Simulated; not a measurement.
# Dielectric response of CaF2 (110) films, part 4 of 5

Wanted: ε of fluorite CaF2 (110) by finite fields on slabs, and the band edges against the vacuum where run.

Plane-wave DFT, PBE, built-in PAW (the session's first sound run).

So far, gap on the k-mesh (eV): step 2 (relaxing the slab, 12 atoms, units 4) 5.74; step 11 (single point, 18 atoms, units 6, field -0.1 V/Å) 5.16; step 13 (relaxation, 27 atoms, units 9) 5.71; step 14 (atoms held, 27 atoms, units 9, field 0.1 V/Å) 4.88; step 15 (single point, 27 atoms, units 9, field -0.1 V/Å) 4.88.

### 16. Response with the atoms held, 27 atoms, units 9

This step: plane-wave DFT, PBE, built-in PAW; response to a field along the normal, atoms held.

Local field over the applied field, running mean. From the potentials at -0.1 and 0.1 V/Å; running mean over 1.93 Å, taken twice. Table of local field over applied field by z:

z (Å), local field over applied field and a bar from the least value:
```
        4      1.000 ##############################
        5      0.998 ##############################
        6      0.982 #############################
        7      0.888 ########################
        8      0.663 #############
        9      0.466 ##
       10      0.419 
       11      0.437 #
       12      0.446 #
       13      0.440 #
       14      0.439 #
       15      0.440 #
       16      0.441 #
       17      0.441 #
       18      0.441 #
       19      0.439 #
       20      0.439 #
       21      0.444 #
       22      0.444 #
       23      0.424 
       24      0.429 #
       25      0.560 #######
       26      0.800 ####################
       27      0.957 ############################
       28      0.995 ##############################
       29      1.000 ##############################
```

The induced dipole is that of a conductor 10.13 Å thick.

### 17. Relaxing in the field, 27 atoms, units 9, field 0.05 V/Å

This step: plane-wave DFT, PBE, built-in PAW.

The same pair of relaxations in the field for this thickness.

input.yaml

```yaml
crystal:
  lattice:
    - [3.86080303, 0.0, 0.0]
    - [0.0, 5.46, 0.0]
    - [0.0, 0.0, 33.4432121011]
  atoms:
    - { symbol: Ca, position: [0.5, 0.5, 0.2703004329] }
    - { symbol: F, position: [0.0, 0.7387946504, 0.2648326144] }
    - { symbol: F, position: [0.0, 0.2612053496, 0.2648326144] }
    - { symbol: Ca, position: [0.0, 0.0, 0.3210918602] }
    - { symbol: F, position: [0.5, 0.249881257, 0.3243873961] }
    - { symbol: F, position: [0.5, 0.750118743, 0.3243873961] }
    - { symbol: Ca, position: [0.5, 0.5, 0.3835053564] }
    - { symbol: F, position: [0.0, 0.7509397877, 0.3822724057] }
    - { symbol: F, position: [0.0, 0.2490602123, 0.3822724057] }
    - { symbol: Ca, position: [0.0, 0.0, 0.4409036431] }
    - { symbol: F, position: [0.5, 0.2509086086, 0.441366242] }
    - { symbol: F, position: [0.5, 0.7490913914, 0.441366242] }
    - { symbol: Ca, position: [0.5, 0.5, 0.4999999993] }
    - { symbol: F, position: [0.0, 0.7510409754, 0.5000000001] }
    - { symbol: F, position: [0.0, 0.2489590246, 0.5000000001] }
    - { symbol: Ca, position: [0.0, 0.0, 0.5590963557] }
    - { symbol: F, position: [0.5, 0.2509086074, 0.5586337576] }
    - { symbol: F, position: [0.5, 0.7490913926, 0.5586337576] }
    - { symbol: Ca, position: [0.5, 0.5, 0.6164946419] }
    - { symbol: F, position: [0.0, 0.7509397925, 0.6177275952] }
    - { symbol: F, position: [0.0, 0.2490602075, 0.6177275952] }
    - { symbol: Ca, position: [0.0, 0.0, 0.6789081382] }
    - { symbol: F, position: [0.5, 0.2498812545, 0.675612606] }
    - { symbol: F, position: [0.5, 0.7501187455, 0.675612606] }
    - { symbol: Ca, position: [0.5, 0.5, 0.7296995666] }
    - { symbol: F, position: [0.0, 0.738794649, 0.7351673858] }
    - { symbol: F, position: [0.0, 0.261205351, 0.7351673858] }
kpoints:
  mp_grid: { grid: [8, 6, 1] }
hamiltonian:
  xc: pbe
scf:
  occupations: { method: fixed }
  convergence: { dr2_threshold: 1.0e-10 }
efield:
  axis: 3
  dipole_correction: true
  ramp_position: 0.97
  ramp_width: 0.06
  amplitude: 0.05
relax:
  f_tol: 0.0006
  max_steps: 70
output:
  write_potential: true
  write_density: true
  volumetric_format: npy
```

Command:

```console
> dft run input.yaml --threads 4 --pin off --max-ram 12288MiB --backend cpu --events-out ev --progress --plain --runs-dir out
```

Numbers of over 12 decimals in the logs are rounded to 6 here.

Output:

```text
[...]
Crystal: 27 atoms, lattice volume = 704.982 Å³
Basis set: ecut = 420 eV, 13813 PW (Γ), exchange–correlation on 54×80×450 points (8 copies of the dense FFT grid, shifted against one another)
Bands: 135, of which v1, the nominal top of the filled ones, is band 108 counted from 1 (107 counted from 0)
Symmetry: 4 space group operations
k-points: 20 of 48
[...]
- { symbol: Ca, position: [0, 0, 0.559170] }
[...]
- { symbol: Ca, position: [0.5, 0.5, 0.616574] }
[...]
- { symbol: Ca, position: [0, 0, 0.678979] }
    - { symbol: F, position: [0.5, 0.249944, 0.675600] }
    - { symbol: F, position: [0.5, 0.750056, 0.675600] }
    - { symbol: Ca, position: [0.5, 0.5, 0.729789] }
    - { symbol: F, position: [0, 0.738776, 0.735097] }
    - { symbol: F, position: [0, 0.261224, 0.735097] }
[key lines of the parts left out:]
SCF converged after 4 iterations
Free energy (F): -30956.730845 eV
Fermi energy:    -1.167196 eV
Dipole field:    D = 0.024284 V/Å  (p = 0.094609 e·Å, saw-weighted, corrected)
```

Elapsed: 4.4 min, on 4 threads of Arm Neoverse V1, shared host; peak memory 2.5 GiB; 17 min of CPU time.

No atom moved by 0.005 Å in the relaxation.

The relaxation took 5 steps and lowered the energy by 8.9e-4 eV; the largest force on the free atoms ends at 3.4e-4 eV/Å.

The dipole is 0.0946 e·Å, and the gap on the mesh 5.584 eV.

### 18. Field on, atoms free, 27 atoms, units 9, field -0.05 V/Å

The opposite sign, again from the field-free geometry; the difference of the two cancels what relaxes without a field.

input.yaml: that of step 17 with these lines changed.

```diff
@@ -45,3 +45,3 @@
   ramp_width: 0.06
-  amplitude: 0.05
+  amplitude: -0.05
 relax:
```

Output:

```text
[...]
Crystal: 27 atoms, lattice volume = 704.982 Å³
Basis set: ecut = 420 eV, 13813 PW (Γ), exchange–correlation on 54×80×450 points (8 copies of the dense FFT grid, shifted against one another)
Bands: 135, of which v1, the nominal top of the filled ones, is band 108 counted from 1 (107 counted from 0)
Symmetry: 4 space group operations
k-points: 20 of 48
[...]
- { symbol: Ca, position: [0, 0, 0.559024] }
[...]
- { symbol: Ca, position: [0.5, 0.5, 0.616417] }
[...]
- { symbol: Ca, position: [0, 0, 0.678839] }
    - { symbol: F, position: [0.5, 0.249819, 0.675628] }
    - { symbol: F, position: [0.5, 0.750181, 0.675628] }
    - { symbol: Ca, position: [0.5, 0.5, 0.729615] }
    - { symbol: F, position: [0, 0.738814, 0.735241] }
    - { symbol: F, position: [0, 0.261186, 0.735241] }
[key lines of the parts left out:]
SCF converged after 4 iterations
Free energy (F): -30956.730845 eV
Fermi energy:    -1.167196 eV
Dipole field:    D = -0.024284 V/Å  (p = -0.094609 e·Å, saw-weighted, corrected)
```

Elapsed: 4.4 min, on 4 threads; peak memory 2.5 GiB.

No atom moved by 0.005 Å in the relaxation.

The relaxation took 5 steps and lowered the energy by 8.9e-4 eV; the largest force on the free atoms ends at 3.4e-4 eV/Å.

The dipole is -0.0946 e·Å, and the gap on the mesh 5.584 eV.

### 19. Response with the atoms relaxed, 27 atoms, units 9

This step: plane-wave DFT, PBE, built-in PAW; response to a field along the normal, atoms relaxed.

This step gave:

- equivalent conductor thickness p/(ε₀AE): 16.24 Å
- inner field over outer field: 0.1158
- local ε in the middle: 8.635

Local field over the applied field, running mean. From the potentials at -0.05 and 0.05 V/Å; running mean over 1.93 Å, taken twice. The local field over applied field by z:

z (Å), local field over applied field and a bar from the least value:
```
        4      1.000 ##############################
        5      0.998 ##############################
        6      0.980 #############################
        7      0.823 #########################
        8      0.452 ##############
        9      0.117 ####
       10      0.006 #
       11      0.096 ###
       12      0.162 #####
       13      0.113 ####
       14      0.096 ###
       15      0.114 ####
       16      0.115 ####
       17      0.116 ####
       18      0.123 ####
       19      0.098 ###
       20      0.084 ###
       21      0.155 #####
       22      0.182 ######
       23      0.010 #
       24     -0.017 
       25      0.307 ##########
       26      0.704 #####################
       27      0.931 ############################
       28      0.995 ##############################
       29      1.000 ##############################
```

The induced dipole is that of a conductor 16.24 Å thick.

### 20. Electronic ε from the series

This step: plane-wave DFT, PBE, built-in PAW; permittivity from the thickness series, atoms held.

Each added layer adds t(1 − 1/ε) to the dipole term, so the slope against thickness gives ε without a choice of where the film ends.

This step gave:

```
slope                : 0.5611
intercept of the fit : 1.306 Å
ε of the interior    : 2.279
```

The equivalent conductor thickness by distance between the outer atoms:

| distance between the outer atoms (Å) | equivalent conductor thickness (Å) |
| --- | --- |
| 5.92 | 4.62 |
| 9.84 | 6.83 |
| 15.73 | 10.1 |

By hand, from the thinnest and the thickest film: slope = (10.131 − 4.625) / (15.730 − 5.918) = 0.561, so ε = 1/(1 − 0.561) = 2.28.

### 21. Static ε from the series

This step: plane-wave DFT, PBE, built-in PAW; permittivity from the thickness series, atoms relaxed.

The same fit for the relaxed films. The nearer its slope lies to 1, the more ε hangs on small errors.

This step gave:

| Quantity | Value |
| --- | --- |
| slope | 0.8987 |
| intercept of the fit | 2.106 Å |
| ε of the interior | 9.872 |

Equivalent conductor thickness against distance between the outer atoms:

| distance between the outer atoms (Å) | equivalent conductor thickness (Å) |
| --- | --- |
| 5.92 | 7.42 |
| 15.73 | 16.2 |

By hand, from the thinnest and the thickest film: slope = (16.243 − 7.425) / (15.730 − 5.918) = 0.899, so ε = 1/(1 − 0.899) = 9.87. One nm of such a film has the capacitance of 3.9/9.87 = 0.40 nm of SiO₂ (its equivalent oxide thickness).

### 22. The bulk crystal

This step: plane-wave DFT, PBE, built-in PAW.

System of this step: fluorite CaF2. It takes space group Fm-3m (No. 225, cubic). The conventional cell has a = 5.460 Å, b = 5.460 Å, c = 5.460 Å, α = 90.00°, β = 90.00°, γ = 90.00°. Ca has 8 F at 2.36 Å nearest. F has 4 Ca at 2.36 Å nearest. Farther neighbours and most contacts between anions are not listed.

Band edges are better read in the bulk than in a thin slab, where confinement and surface states shift them. The bulk run gives them against its mean potential.

input.yaml

```yaml
crystal:
  lattice:
    - [0.0, 2.73, 2.73]
    - [2.73, 0.0, 2.73]
    - [2.73, 2.73, 0.0]
  atoms:
    - { symbol: Ca, position: [0.0, 0.0, 0.0] }
    - { symbol: F, position: [0.25, 0.25, 0.25] }
    - { symbol: F, position: [0.75, 0.75, 0.75] }
kpoints:
  mp_grid: { grid: [10, 10, 10] }
  band_path: { path: [VBM, CBM], npoints: 1 }
hamiltonian:
  xc: pbe
scf:
  occupations: { method: fixed }
  convergence: { dr2_threshold: 1.0e-09 }
output:
  eigenvalues: true
checkpoint:
  write: bulk.run
  compress: false
  write_wavefunctions: false
```

Output:

```text
[...]
Crystal: 3 atoms, lattice volume = 40.693 Å³
Basis set: ecut = 420 eV, 821 PW (Γ)
Bands: 16, of which v1, the nominal top of the filled ones, is band 12 counted from 1 (11 counted from 0)
Symmetry: 48 space group operations
[...]
k-points: 47 of 1000
[...]
SCF iter   1: F=—  HF=-3439.802923 eV  |F-HF|=—  |Δ(HF+E_count)|=         —  Δρ=9.83e-4  dr2=2.60e-4  ethr=1.77e-3  ⟨swp⟩=4.4  Hψ=3791  notcnv=0  defer=43
[...]
SCF iter   8: F=-3439.803183 eV  HF=-3439.803183 eV  |F-HF|=4.09e-10  |Δ(HF+E_count)|=  8.10e-10  Δρ=1.09e-6  dr2=4.54e-10  ethr=4.17e-12  ⟨swp⟩=4.0  Hψ=2832  notcnv=0
SCF 1 converged in 8 iterations: F = -3439.803183 eV  dr2 = 4.54e-10
[...]
SCF converged after 8 iterations
Free energy (F): -3439.803183 eV
[...]
Internal energy: -3439.803183 eV  (E = F + TS)
E sigma→0 (E₀):  -3439.803183 eV
Fermi energy:    3.336878 eV
[...]
--- Band table (eV; the first three rows and the last of 47) ---
  k-point 0: bands = [... 8 lower, 1.2299, 3.0821, 3.0821, 3.0821, 10.6445, 12.5126, 12.5126, 14.5717]
  k-point 1: bands = [... 8 lower, 1.3134, 2.9621, 3.0352, 3.0352, 10.9066, 12.5339, 12.5339, 14.4719]
  k-point 2: bands = [... 8 lower, 1.5277, 2.6801, 2.9101, 2.9101, 11.5634, 12.5890, 12.5890, 14.2662]
  k-point 46: bands = [... 8 lower, 2.1014, 2.4973, 3.0481, 3.2584, 11.7518, 13.1260, 13.1311, 13.4723]
```

The job ended after 1.1 s (4 threads; peak memory 0.29 GiB).

This step gave:

| Property | Result |
| --- | --- |
| gap on the k-mesh | 7.308 eV |
| gap along the path | 7.308 eV |
| smallest direct gap along the path | 7.562 eV |
| gap, the smaller of path and mesh | 7.308 eV |

The gap is 7.31 eV.

### 23. Band edges against the vacuum, levels PBE

This step: plane-wave DFT, PBE, built-in PAW; band edges against the vacuum, bulk levels by PBE.

System of this step: CaF2 (110), 9 units. The cell holds 27 atoms: 9 Ca and 18 F. Cell: a = 3.861 Å, b = 5.460 Å, c = 33.443 Å, α = 90.0°, β = 90.0°, γ = 90.0°. It derives from CaF2 (fluorite CaF2). Vacuum lies along c.

The averaged potential in the middle of the thickest slab ties the bulk's levels to the vacuum level.

align.yaml

```yaml
surface:
  bulk: { run: bulk.run }
  slab: { run: rel9.run, axis: 3 }
  face: plus
  period: 1.9304
```

Command:

```console
> dft align-bands align.yaml -- --threads 4 --pin off
```

Output:

```text
plus face
ionisation energy 7.149 eV
electron affinity -0.159 eV
  bulk: levels by pbe on the potential of pbe; from 15.76 to 17.69 Å its average varies by 0.1637 eV and climbs by +0.0000; the bulk's density to 1.85 % (its layers are strained against the bulk's: take a thicker slab or side, or run the bulk at their strain); the bulk's run parts from the cell's at basis.xc_grid
  vacuum: slopes by 0.0000 eV/Å; line-up 7.2920 eV
  the slab's own level stands +0.428 eV from the bulk's
  of the slab's run: its band edges are its mesh's, and a band can turn off it. A run with kpoints.band_path: { path: [VBM, CBM], npoints: 1 } finds the zone's; the potential's macroscopic average varies by 0.1637 eV from 15.756 to 17.687 Å, more than 0.03 eV: the crystal is too thin there to have an interior, or the window reaches out of it, or the period is not the layers'
```

Elapsed: 0.08 s, on 4 threads.

Numbers from this step:

```
ionisation energy : 7.149 eV
electron affinity : -0.1591 eV
slab level shift  : 0.4281 eV
```

Check by hand: ionisation energy less affinity, 7.15 − (-0.16) = 7.31 eV, is the bulk gap at this level.

The program warns that the averaged potential varies by 0.16 eV in the slab's middle, which these edges carry as an error.

### 24. The bulk with HSE06

This step: plane-wave DFT, HSE06, built-in PAW.

System of this step: fluorite CaF2. It takes space group Fm-3m (No. 225, cubic). The conventional cell has a = 5.460 Å, b = 5.460 Å, c = 5.460 Å, α = 90.00°, β = 90.00°, γ = 90.00°. Nearest to Ca lie 8 F at 2.36 Å. Nearest to F lie 4 Ca at 2.36 Å. Farther neighbours and most contacts between anions are not listed.

A hybrid functional removes part of the gap error, and is affordable in the small bulk cell.

input.yaml, the sections that differ from step 22:

```yaml
kpoints:
  mp_grid: { grid: [6, 6, 6] }
hamiltonian:
  xc: hse06
scf:
  occupations: { method: fixed }
  convergence: { dr2_threshold: 1.0e-08 }
checkpoint:
  write: bulk-hse.run
  compress: false
  write_wavefunctions: false
# crystal, output: as in step 22
```

Command:

```console
> dft run input.yaml --threads 4 --pin off --max-ram 12288MiB --backend cpu --events-out ev --progress --plain --runs-dir out
```

Output:

```text
[...]
davidson cushion auto → on  (no smearing: the cushion is to keep the highest requested band from converging to the state above it; pin scf.eigensolver.cushion to override)
Crystal: 3 atoms, lattice volume = 40.693 Å³
Basis set: ecut = 420 eV, 821 PW (Γ)
Bands: 16, of which v1, the nominal top of the filled ones, is band 12 counted from 1 (11 counted from 0)
Symmetry: 48 space group operations
[...]
k-points: 16 of 216
[...]
SCF iter   1: F=—  HF=-3439.803315 eV  |F-HF|=—  |Δ(HF+E_count)|=         —  Δρ=5.91e-4  dr2=4.94e-5  ethr=1.77e-3  ⟨swp⟩=2.0  Hψ=1924  notcnv=0
[...]
SCF iter   2: F=-3439.803646 eV  HF=-3439.803561 eV  |F-HF|=8.47e-5  |Δ(HF+E_count)|=   2.46e-4  Δρ=2.65e-4  dr2=4.98e-6  ethr=2.06e-7  ⟨swp⟩=4.7  Hψ=922  notcnv=0
SCF 1 stopped early in 2 iterations: F = -3439.803646 eV  dr2 = 4.98e-6
[...]
Exchange kernel: α = 0.2500, screened, ω = 0.2079 Å⁻¹, Wigner–Seitz truncation, v(0) = 1046.4395 eV·Å³, q-mesh 6×6×6, nearest image of the exchange supercell L = 23.16 Å, pair-density grid 18×18×18, without the augmentation charges, whose exchange is taken in its separable form by FFT convolution over the k-point mesh (sized by the pseudopotential files, 24×24×24 at the most), smooth part of the exact exchange by density-matrix convolution
Frozen-core exchange: fock
SCF iter   1: F=—  HF=-3440.378932 eV  |F-HF|=—  |Δ(HF+E_count)|=         —  Δρ=9.66e-3  dr2=4.72e-2  ethr=2.08e-7  ⟨swp⟩=7.8  Hψ=1501  notcnv=0
[...]
SCF iter   7: F=-3440.370484 eV  HF=-3440.370484 eV  |F-HF|=5.08e-9  |Δ(HF+E_count)|=   3.43e-5  Δρ=1.12e-5  dr2=3.03e-7  ethr=9.57e-10  ⟨swp⟩=5.1  Hψ=1124  notcnv=0
SCF 2 stopped early in 7 iterations: F = -3440.370484 eV  dr2 = 3.03e-7
[...]
hybrid outer 1: dexx = +9.803e-3 eV, tail = 1.43e-5 eV
[...]
Frozen-core exchange: fock
SCF iter   1: F=—  HF=-3440.370645 eV  |F-HF|=—  |Δ(HF+E_count)|=         —  Δρ=7.53e-5  dr2=1.70e-6  ethr=2.98e-7  ⟨swp⟩=3.2  Hψ=696  notcnv=0
[...]
SCF iter   3: F=-3440.370644 eV  HF=-3440.370644 eV  |F-HF|=3.59e-9  |Δ(HF+E_count)|=   1.85e-7  Δρ=3.74e-6  dr2=4.92e-9  ethr=1.43e-10  ⟨swp⟩=4.5  Hψ=815  notcnv=0
SCF 3 converged in 3 iterations: F = -3440.370644 eV  dr2 = 4.92e-9
hybrid outer 2: dexx = +2.885e-7 eV, tail = 1.64e-8 eV, Δε = 9.97e-4 eV (about 3.54e-5 eV left of the loop's levels)
hybrid SCF converged: 2 outer / 10 inner (+2 warm-up), last move |dexx| = 2.88e-7 eV, tail = 1.64e-8 eV
[...]
Free energy (F): -3440.370644 eV
Frozen-core exchange: fock
[...]
Internal energy: -3440.370644 eV  (E = F + TS)
E sigma→0 (E₀):  -3440.370644 eV
Fermi energy:    1.725766 eV
[...]
--- Band table (eV; the first three rows and the last of 16) ---
  k-point 0: bands = [... 8 lower, -0.4672, 1.4586, 1.4586, 1.4586, 11.1022, 13.5369, 13.5369, 15.8086]
  k-point 1: bands = [... 8 lower, -0.2431, 1.1611, 1.3321, 1.3321, 11.7861, 13.5909, 13.5909, 15.5433]
  k-point 2: bands = [... 8 lower, 0.1899, 0.6529, 1.0415, 1.0415, 13.1191, 13.7031, 13.7031, 15.1924]
  k-point 15: bands = [... 8 lower, 0.3017, 0.9876, 1.4227, 1.6611, 12.4338, 14.1085, 14.3098, 14.7206]
```

It took 5 s on 4 threads; peak memory 1 GiB.

Numbers from this step:

* gap on the k-mesh: 9.376 eV

The gap is 9.38 eV.

### 25. Band edges against the vacuum, levels HSE06

This step: plane-wave DFT, PBE, built-in PAW; band edges against the vacuum, bulk levels by HSE06.

System of this step: CaF2 (110), 9 units. The cell holds 27 atoms: 9 Ca and 18 F. Its edges and angles: a = 3.861 Å, b = 5.460 Å, c = 33.443 Å, α = 90.0°, β = 90.0°, γ = 90.0°. It derives from CaF2 (fluorite CaF2). Vacuum lies along c.

The same line-up with the hybrid's levels.

align.yaml

```yaml
surface:
  bulk: { run: bulk.run, levels_from: { run: bulk-hse.run } }
  slab: { run: rel9.run, axis: 3 }
  face: plus
  period: 1.9304
```

Command:

```console
> dft align-bands align.yaml -- --threads 4 --pin off
```

Output:

```text
plus face
ionisation energy 8.760 eV
electron affinity -0.617 eV
  bulk: levels by hse06 on the potential of pbe; from 15.76 to 17.69 Å its average varies by 0.1637 eV and climbs by +0.0000; the bulk's density to 1.85 % (its layers are strained against the bulk's: take a thicker slab or side, or run the bulk at their strain); the bulk's run parts from the cell's at basis.xc_grid, basis.xc_grid of the levels' run
  vacuum: slopes by 0.0000 eV/Å; line-up 7.2920 eV
  of the bulk's run: of the levels' run: its band edges are its mesh's, and a band can turn off it. A run with kpoints.band_path: { path: [VBM, CBM], npoints: 1 } finds the zone's; its band edges are of a coarser mesh than the slab's or the interface's, whose density can shift them: a run under levels_from is taken as it is
[...]
```

Run time: 0.09 s. Hardware: 4 threads.

Numbers from this step:

* ionisation energy: 8.760 eV
* electron affinity: -0.6167 eV

Check by hand: ionisation energy less affinity, 8.76 − (-0.62) = 9.38 eV, is the bulk gap at this level.

The program warns that the averaged potential varies by 0.16 eV in the slab's middle, which these edges carry as an error.

(Part 4 of 5 ends here.)

[Logs are printed without paths, hosts, clocks, repeated set-up lines and the standing remarks that a program may print on its own settings, such as how far it seeks lower states.]

[Hosts, paths, dates, database ids (printed as entryN), source tags and the programs' standing remarks are cut or masked in the printed files.]

[Maps of the electrostatic potential energy from the program leave out the sawtooth potential of an applied field or a dipole correction, so their vacuum need not be flat; planar profiles and work functions include it.]
